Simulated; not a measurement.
**BaH2 (model cell, started as rutile): a soft mode frozen in**

Aim: this structure of BaH2 (model cell, started as rutile) is to be tested for unstable modes, and one is followed downhill.

Method: DFT PBEsol, scalar-relativistic, plane waves, PAW.

The structure was built from a prototype and need not be the compound's stable phase.

## Step 1: Starting point

The structure is tetragonal, space group P4_2/mnm (No. 136). The conventional cell has a = 5.768 Å, b = 5.768 Å, c = 4.349 Å, α = 90.00°, β = 90.00°, γ = 90.00°. Ba has 6 H at 2.60 to 2.63 Å nearest. Nearest to H lie 3 Ba at 2.60 to 2.63 Å. Farther neighbours are not listed.

## Step 2: The dispersion

The cell comes from relaxations at this level that are not shown. The mesh has a single point along some directions, so zone-edge points there are not solved. Linear response on a 1×1×2 q mesh gives force constants as far as a supercell of that size would.

Input file input.yaml:

```yaml
crystal:
  lattice:
    - [5.7680838201, 0.0, 0.0]
    - [0.0, 5.7680838201, 0.0]
    - [0.0, 0.0, 4.3488321063]
  atoms:
    - { symbol: Ba, position: [0.0, 0.0, 0.0] }
    - { symbol: Ba, position: [0.5, 0.5, 0.5] }
    - { symbol: H, position: [0.318651767, 0.318651767, 0.0] }
    - { symbol: H, position: [0.681348233, 0.681348233, 0.0] }
    - { symbol: H, position: [0.818651767, 0.181348233, 0.5] }
    - { symbol: H, position: [0.181348233, 0.818651767, 0.5] }
kpoints:
  mp_grid: { grid: [4, 4, 6] }
hamiltonian:
  xc: pbesol
scf:
  occupations: { method: fixed }
output:
  eigenvalues: true
phonons:
  method: dfpt
  dielectric: true
  rigid_motions: translations
  raman: true
  qmesh: [1, 1, 2]
  temperatures: { t_max: 1000, t_step: 50 }
  qpath:
    path:
      - [[0.0, 0.0, 0.0], [0.0, 0.5, 0.0], [0.5, 0.5, 0.0], [0.0, 0.0, 0.0], [0.0, 0.0, 0.5], [0.0, 0.5, 0.5], [0.5, 0.5, 0.5], [0.0, 0.0, 0.5]]
      - [[0.0, 0.5, 0.0], [0.0, 0.5, 0.5]]
      - [[0.5, 0.5, 0.0], [0.5, 0.5, 0.5]]
    npoints: 10
```

The run is started by

```bash
$ dft run input.yaml --threads 8 --pin off --max-ram 14336MiB --backend cpu --events-out ev --progress --plain --runs-dir out
```

Numbers of over 12 decimals in the logs are rounded to 6 here.

Log:

```text
Warning: phonons: the dynamical matrix that this run interpolates holds no multipole term above the dipole-dipole one, and a site of this crystal is no centre of inversion, so its interpolated transverse optical and acoustic branches and sound speeds can stay off near Gamma, and the density of states and the thermodynamics with them. What a run solves at a wave vector of phonons.qpoints, Gamma apart, where the deck admits one, is free of this, and under fd what a larger phonons.supercell samples
Engine: dft, aarch64-unknown-linux-gnu
Pseudopotentials: kind: paw
Pseudopotential: Ba, paw, valence charge 10, recommended cutoff 420 eV (normal), Ba.paw
Pseudopotential: H, paw, valence charge 1, recommended cutoff 420 eV (normal), H.paw
Functional definition: PBEsol
  exchange = pbesol_x
  correlation = pbesol_c
Crystal: 6 atoms, lattice volume = 144.689 Å³
Basis set: ecut = 420 eV, 2835 PW (Γ), exchange–correlation on 80×80×60 points (8 copies of the dense FFT grid, shifted against one another)
Bands: 18, of which v1, the nominal top of the filled ones, is band 12 counted from 1 (11 counted from 0)
Symmetry: 16 space group operations
k-points: 52 of 96 (irreducible under 1 space group operation, time reversal used)
Non-local potential: Ba, projectors of the file, l = 0: 3, l = 1: 2, l = 2: 2, l = 3: 2
Non-local potential: H, projectors of the file, l = 0: 2, l = 1: 1
PAW form: soft (Blöchl's): semilocal exchange-correlation on the pseudo side does not see the compensation charge
PAW frozen core: Ba, regenerated for the run's functional, and the local potential with it (the file was generated under x = pbe(κ = 0.804, μ = 0.219515), c = pbe(β = 0.066725))
PAW one-centre angular grid: Ba, 194 points (default); XC on 64 Gauss nodes
PAW one-centre angular grid: H, 110 points (default); XC on 64 Gauss nodes
Initial density: superposition of atomic densities (neutral atoms: chi_scale 0, normalization atom), corrected by the library's trained network
Initial wavefunctions: pseudopotential atomic-orbital guess
Functional: x = pbesol(κ = 0.804, μ = 0.123457), c = pbesol(β = 0.046)
SCF iter   1: F=—  HF=-11789.781606 eV  |F-HF|=—  |Δ(HF+E_count)|=         —  Δρ=3.68e-3  dr2=1.77e-2  ethr=1.77e-3  ⟨swp⟩=5.0  Hψ=4532  notcnv=0  defer=192
preconditioner: auto → Resta (q_TF=auto, 2.022 Å⁻¹)  ε∞=2.5  [insulator: Δε(μ)=1.592 eV  Ē_g=11.442 eV  n_scr=18 (ndim 8)  ℏωp=13.8 eV  f_vac=0.000  ε∞_Penn≈2.5]
SCF iter   2: F=—  HF=-11789.777428 eV  |F-HF|=—  |Δ(HF+E_count)|=   4.18e-3  Δρ=1.47e-3  dr2=3.17e-3  ethr=7.35e-5  ⟨swp⟩=2.8  Hψ=1874  notcnv=0  defer=208
SCF iter   3: F=—  HF=-11789.777201 eV  |F-HF|=—  |Δ(HF+E_count)|=   2.27e-4  Δρ=2.06e-4  dr2=1.16e-4  ethr=1.32e-5  ⟨swp⟩=2.2  Hψ=1173  notcnv=0  defer=208
SCF iter   4: F=—  HF=-11789.777283 eV  |F-HF|=—  |Δ(HF+E_count)|=   8.25e-5  Δρ=5.16e-5  dr2=4.20e-6  ethr=4.82e-7  ⟨swp⟩=2.4  Hψ=1392  notcnv=0  defer=206
SCF iter   5: F=—  HF=-11789.777287 eV  |F-HF|=—  |Δ(HF+E_count)|=   3.63e-6  Δρ=1.42e-5  dr2=3.57e-7  ethr=1.75e-8  ⟨swp⟩=3.0  Hψ=1494  notcnv=0  defer=125
SCF iter   6: F=—  HF=-11789.777288 eV  |F-HF|=—  |Δ(HF+E_count)|=   9.53e-7  Δρ=2.40e-6  dr2=1.22e-8  ethr=1.49e-9  ⟨swp⟩=2.9  Hψ=1348  notcnv=0  defer=116
SCF iter   7: F=—  HF=-11789.777288 eV  |F-HF|=—  |Δ(HF+E_count)|=   3.03e-8  Δρ=5.55e-7  dr2=3.81e-10  ethr=5.08e-11  ⟨swp⟩=2.7  Hψ=1309  notcnv=0  defer=116
SCF iter   8: F=-11789.777288 eV  HF=-11789.777288 eV  |F-HF|=5.46e-12  |Δ(HF+E_count)|=  7.11e-10  Δρ=7.99e-8  dr2=7.04e-12  ethr=1.00e-12  ⟨swp⟩=13.1  Hψ=7464  notcnv=0
SCF 1 converged in 8 iterations: F = -11789.777288 eV  dr2 = 7.04e-12
  greatest PAW one-centre occupation: 0.956 electrons in one spin orbital (limit 2), on the Ba atom at site 1 (counted from 0), in its partial waves of l = 0
DFPT response loops at Γ: preconditioner auto → Resta (q_TF=auto, 2.022 Å⁻¹)  ε∞=6.0 (no band partly filled); β = 1.00, the filter's whole step (`scf.mixing.beta` (0.50) is not read by the response loops at its default; to damp them type it under 1.00, their step now; it binds the ground state too); Broyden in place of MSR1
── the response to a field inside a basis, on 6×6×8 k-points: an SCF that follows is theirs, and a resumed run solves both again ──
Bands: 13, of which v1, the nominal top of the filled ones, is band 12 counted from 1 (11 counted from 0)
k-points: 24 of 288
Initial density: handed on by an earlier stage of this run
Initial wavefunctions: pseudopotential atomic-orbital guess (no wavefunctions were taken with the density)
Eigensolver: Dense (24 Hₖ)
SCF iter   1: F=—  HF=-11789.775867 eV  |F-HF|=—  |Δ(HF+E_count)|=         —  Δρ=1.47e-4  dr2=7.45e-6  ethr=1.00e-1
preconditioner: auto → Resta (q_TF=auto, 2.022 Å⁻¹)  ε∞=2.9  [insulator: Δε(μ)=1.894 eV  Ē_g=10.034 eV  n_scr=18 (ndim 8)  ℏωp=13.8 eV  f_vac=0.000  ε∞_Penn≈2.9]
SCF iter   2: F=—  HF=-11789.775872 eV  |F-HF|=—  |Δ(HF+E_count)|=   4.81e-6  Δρ=7.43e-5  dr2=1.86e-6  ethr=3.10e-8
SCF iter   3: F=—  HF=-11789.775875 eV  |F-HF|=—  |Δ(HF+E_count)|=   2.25e-6  Δρ=6.51e-6  dr2=4.37e-8  ethr=7.77e-9
SCF iter   4: F=—  HF=-11789.775875 eV  |F-HF|=—  |Δ(HF+E_count)|=   3.79e-8  Δρ=7.32e-7  dr2=1.15e-9  ethr=1.82e-10
SCF iter   5: F=-11789.775875 eV  HF=-11789.775875 eV  |F-HF|=9.09e-11  |Δ(HF+E_count)|=   2.18e-9  Δρ=1.39e-7  dr2=5.62e-11  ethr=4.77e-12
SCF 1 converged in 5 iterations: F = -11789.775875 eV  dr2 = 5.62e-11
DFPT response loops at Γ: preconditioner auto → Resta (q_TF=auto, 2.022 Å⁻¹)  ε∞=5.6 (no band partly filled); β = 1.00, the filter's whole step (`scf.mixing.beta` (0.50) is not read by the response loops at its default; to damp them type it under 1.00, their step now; it binds the ground state too); Broyden in place of MSR1
DFPT response loops at Γ: mixed as the last ones told, above
WARN: field response: ε∞ stands inside a basis, on 6×6×8 points; the force constants stand on the 4×4×6 k-mesh, whose period is 13.55 times the interband length at k = (0.0000, 0.0000, 0.0000), direct gap 1.655 eV, under 14: take them and everything formed from them as unconverged, and compare with a denser kpoints.mp_grid
NSCF: frozen V_eff on 24 k-points
NSCF: frozen V_eff on 80 k-points
DFPT response loops at q = (0, 0, -0.5) (fractional): preconditioner auto → Resta (q_TF=auto, 2.022 Å⁻¹)  ε∞=6.0 (no band partly filled); β = 1.00, the filter's whole step (`scf.mixing.beta` (0.50) is not read by the response loops at its default; to damp them type it under 1.00, their step now; it binds the ground state too); Broyden in place of MSR1
SCF converged after 8 iterations
Free energy (F): -11789.777288 eV
[...]
Γ frequencies (cm⁻¹): -187.34 -187.34 -140.86 0.00 0.00 0.00 60.85 115.21 115.21 518.37 617.61 673.55 762.53 762.53 781.97 781.97 924.62 1028.88
  ε∞ (high-frequency dielectric tensor):
        3.416648     0.000000     0.000000
        0.000000     3.416648     0.000000
        0.000000     0.000000     3.702893
  softest optical mode at Γ: -187.34 cm⁻¹; the repairs (sum rule, projections) moved no ω² at Γ by more than (1.60 cm⁻¹)²
  Born effective charges Z* (e; rows j = field, columns β = displacement):
    site 0:
         2.12463    0.02960    0.00000
         0.02960    2.12463    0.00000
         0.00000    0.00000    2.40475
    site 1:
         2.12463   -0.02960    0.00000
        -0.02960    2.12463    0.00000
         0.00000    0.00000    2.40475
    site 2:
        -1.06231   -0.18336    0.00000
        -0.18336   -1.06231    0.00000
         0.00000    0.00000   -1.20238
    site 3:
        -1.06231   -0.18336    0.00000
        -0.18336   -1.06231    0.00000
         0.00000    0.00000   -1.20238
    site 4:
        -1.06231    0.18336    0.00000
         0.18336   -1.06231    0.00000
         0.00000    0.00000   -1.20238
    site 5:
        -1.06231    0.18336    0.00000
         0.18336   -1.06231    0.00000
         0.00000    0.00000   -1.20238
  Z* charge neutrality: 2.279e-4 e pre-enforcement
  solved inside a basis spanned on kpoints, on 6×6×8 k-points: ε∞ is read to err by 1.1e-2, Z* by 1.1e-2 e (field_mesh: kpoints solves on kpoints); Z* is corrected for what the basis lacks
  Raman tensors (in the event stream and the table raman_tensors.tsv): an entry may err by 5.5e-2 Å², one of the second-order susceptibility by 1.4e-19 pm/V (basis, points and sum rule); their sum over the sites missed zero by 6.661e-16 Å² ahead of its enforcement
  optical modes at Γ without the LO–TO term, one row a degenerate level:
      ω (cm⁻¹)  modes    IR ((D/Å)²/amu)  static Raman (Å⁴/amu)  depolarisation
       -187.34      2            75.3249                 0.0000               —
       -140.86      1             0.0000                 6.4786           0.750
         60.85      1             0.0000                 0.0000               —
        115.21      2             9.2918                 0.0000               —
        518.37      1             0.0000                 0.0000               —
        617.61      1           134.2986                 0.0000               —
        673.55      1             0.0000                 0.0000               —
        762.53      2           131.2055                 0.0000               —
        781.97      2             0.0000               237.2996           0.750
        924.62      1             0.0000               167.7458           0.692
       1028.88      1             0.0000                95.2912           0.750
  optical modes at Γ + LO–TO along q̂ = [1.0000, 0.0000, 0.0000]:
      ω (cm⁻¹)  modes    IR ((D/Å)²/amu)  static Raman (Å⁴/amu)  depolarisation
       -187.34      1            37.6624                 0.0000               —
       -140.86      1             0.0000                 6.4786           0.750
         60.85      1             0.0000                 0.0000               —
         73.08      1             0.5534                 0.0000               —
        115.21      1             4.6459                 0.0000               —
        298.26      1            15.2236                 0.0000               —
        518.37      1             0.0000                 0.0000               —
        617.61      1           134.2986                 0.0000               —
        673.55      1             0.0000                 0.0000               —
        762.53      1            65.6028                 0.0000               —
        781.97      2             0.0000               237.2996           0.750
        924.62      1             0.0000               167.7458           0.692
        964.84      1            92.1341                 0.0000               —
       1028.88      1             0.0000                95.2912           0.750
  optical modes at Γ + LO–TO along q̂ = [0.0000, 1.0000, 0.0000]:
      ω (cm⁻¹)  modes    IR ((D/Å)²/amu)  static Raman (Å⁴/amu)  depolarisation
       -187.34      1            37.6624                 0.0000               —
       -140.86      1             0.0000                 6.4786           0.750
         60.85      1             0.0000                 0.0000               —
         73.08      1             0.5534                 0.0000               —
        115.21      1             4.6459                 0.0000               —
        298.26      1            15.2236                 0.0000               —
        518.37      1             0.0000                 0.0000               —
        617.61      1           134.2986                 0.0000               —
        673.55      1             0.0000                 0.0000               —
        762.53      1            65.6028                 0.0000               —
        781.97      2             0.0000               237.2996           0.750
        924.62      1             0.0000               167.7458           0.692
        964.84      1            92.1341                 0.0000               —
       1028.88      1             0.0000                95.2912           0.750
  optical modes at Γ + LO–TO along q̂ = [0.0000, 0.0000, 1.0000]:
      ω (cm⁻¹)  modes    IR ((D/Å)²/amu)  static Raman (Å⁴/amu)  depolarisation
       -187.34      2            75.3249                 0.0000               —
       -140.86      1             0.0000                 6.4786           0.750
         60.85      1             0.0000                 0.0000               —
        115.21      2             9.2918                 0.0000               —
        518.37      1             0.0000                 0.0000               —
        673.55      1             0.0000                 0.0000               —
        762.53      2           131.2055                 0.0000               —
        781.97      2             0.0000               237.2996           0.750
        924.62      1             0.0000               167.7458           0.692
        957.12      1           134.2986                 0.0000               —
       1028.88      1             0.0000                95.2912           0.750
--- Phonons (arbitrary-q DFPT): 2 irreducible q on the 1×1×2 mesh ---
  q = [0.0000, 0.0000, 0.0000] (star 1, of the zone-centre solve; hermiticity 1.63e-7, symmetrization 6.22e-8): -187.34 -187.34 -140.86 -0.00 -0.00 0.00 60.85 115.21 115.21 518.37 617.61 673.55 762.53 762.53 781.97 781.97 924.62 1028.88
  q = [0.0000, 0.0000, -0.5000] (star 1, 4 solved perturbations in 136 linear systems a pass and spin channel, the states on 40 of 96 k-point pairs; hermiticity 4.53e-8, symmetrization 3.13e-14): -101.51 -101.51 61.73 61.73 112.88 112.88 174.93 174.93 275.92 275.92 689.99 689.99 807.14 807.14 856.56 856.56 957.58 957.58
  sum rule: each row above includes the acoustic sum rule's correction from the zone centre's row sums; it moved no ω² by more than (0.91 cm⁻¹)²
  mesh force constants: q→R imaginary residual 0.00e0; ASR residual 6.312e-5 → 0.000e0 eV/Å²; symmetrization residual 1.554e-15 eV/Å²
  interpolated dispersion: 94 rows × 18 modes
  density of states and harmonic sums: on the 11×11×14 q-mesh, interpolated from the force constants of a 1×1×2 supercell (with the dipole–dipole term)
  largest difference from the sums on the solved wave vectors: F 5.11e-1 eV, S 7.14e-4 and C_V 1.97e-4 eV/K
  zero-point energy: 0.481672 eV/cell   skipped modes (ω ≤ 0): 295, of them read as no rigid motion or as one in doubt: 292 (1.683e0 modes/cell left out, lowest -199.77 cm⁻¹)   left out of the sums: 9.36e-2 of the cell's modes: C_V's classical limit lies that fraction below 3 k_B per atom; for a crystal, a wire or a layer, F and S can be off by more, and a phonons.interpolated_qmesh denser along its periods is the remedy for the sampling
[key lines of the parts left out:]
Fermi energy:    3.038740 eV
```

It took 64 s on 8 threads of Arm Neoverse V2, shared host; peak memory 2 GiB.

Reading the cycles: dr2 is the Hartree energy of the density residual (eV), the measure of convergence; HF is the Harris–Foulkes estimate of the energy, which meets the free energy F at convergence.

This step gave:

| Quantity | Value |
| --- | --- |
| gap on the k-mesh | 1.655 eV |
| volume per atom | 24.11 Å³ |
| sum-rule residual before enforcement | 6.31e-5 eV/Å² |
| miss of the charge sum rule | 2.28e-4 e |
| estimated error of the dielectric tensor | 0.01087 |
| estimated error of the Born charges | 0.01079 e |
| point group | 4/mmm |
| highest optical mode at the zone centre (no LO-TO term) | 1029 cm⁻¹ |
| lowest optical zone-centre mode | -187.3 cm⁻¹ |
| mean high-frequency dielectric constant | 3.512 |
| largest Born charge (third of the trace) | 2.218 e |
| top of the zone-centre spectrum with the field | 1029 cm⁻¹ |
| lowest mode on the q mesh (acoustic modes at Γ apart) | -187.3 cm⁻¹ |
| highest frequency at a solved wavevector (no LO-TO term at Γ) | 1029 cm⁻¹ |

Frequencies (cm⁻¹) solved at each irreducible wavevector; negative means imaginary. Frequencies by wavevector, by row:

```
q in reciprocal lattice units  star  mode 1  mode 2  mode 3  mode 4  mode 16  mode 17  mode 18
                        0 0 0     1  -187.3  -187.3  -140.9       0      782    924.6     1029
                     0 0 -0.5     1  -101.5  -101.5    61.7    61.7    856.6    957.6    957.6
```

Symmetry leaves 2 wavevectors to solve. The lowest mode among them, the acoustic zeros apart, lies at Γ and is imaginary, 187.3i cm⁻¹, so the energy falls along it.

The log warns of the k mesh: “the force constants stand on the 4×4×6 k-mesh, whose period is 13.55 times the interband length at k = (0.0000, 0.0000, 0.0000), direct gap 1.655 eV, under 14: take them and everything formed from them as unconverged”.

## Step 3: The mode frozen in, largest atomic shift 0 Å

The mode followed lies at Γ with frequency 187.3i cm⁻¹ and is 2-fold degenerate, the softest among the wavevectors solved. At small amplitude the distorted cell has space group no. 31 by a symmetry search on the positions. The undistorted cell that holds it gives the zero of energy on the same k mesh.

input.yaml, the sections that differ from step 2:

```yaml
scf:
  occupations: { method: gaussian, width: 0.02 }
output:
  forces: true
  stress: true
  eigenvalues: true
# crystal, kpoints, hamiltonian: as in step 2
# phonons: removed
```

Log:

```text
[...]
Crystal: 6 atoms, lattice volume = 144.689 Å³
Basis set: ecut = 420 eV, 2835 PW (Γ), exchange–correlation on 80×80×60 points (8 copies of the dense FFT grid, shifted against one another)
Bands: 18, of which v1, the nominal top of the filled ones, is band 12 counted from 1 (11 counted from 0)
Symmetry: 16 space group operations
[...]
k-points: 24 of 96
[...]
k-point 0: bands = [... 8 lower, 0.0849, 1.1983, 3.0387, 3.0387, 4.6940, 5.6142, 6.5164, 7.5835, ... 1 higher]
  k-point 1: bands = [... 8 lower, 0.4149, 1.4584, 2.7347, 2.7347, 4.8871, 5.8916, 6.8636, 7.1834, ... 1 higher]
  k-point 2: bands = [... 8 lower, 1.1822, 1.9082, 2.2315, 2.2315, 5.4570, 6.3760, 6.5307, 6.5307, ... 1 higher]
  k-point 23: bands = [... 8 lower, 1.7848, 1.7848, 2.2088, 2.2088, 5.4614, 5.4614, 7.1222, 7.1222, ... 1 higher]
[key lines of the parts left out:]
SCF converged after 6 iterations
Free energy (F): -11789.777288 eV
Fermi energy:    3.866437 eV
P = ⅓ Tr σ = -0.0030 GPa (-0.030 kbar)
```

Wall time 1.2 s (8 threads); peak memory 0.49 GiB.

Numbers from this step:

| Item | Value |
| --- | --- |
| pressure | -0.003039 GPa |
| energy from the undistorted cell | 0 meV/atom |

At this level the gap is 1.66 eV on the k-mesh of the self-consistent run, which can miss the band edges.

(Part 1 of 3 ends here.)

[Logs are printed without paths, hosts, clocks, repeated set-up lines and the standing remarks that a program may print on its own settings, such as how far it seeks lower states.]

[Hosts, paths, dates, database ids (printed as entryN), source tags and the programs' standing remarks are cut or masked in the printed files.]
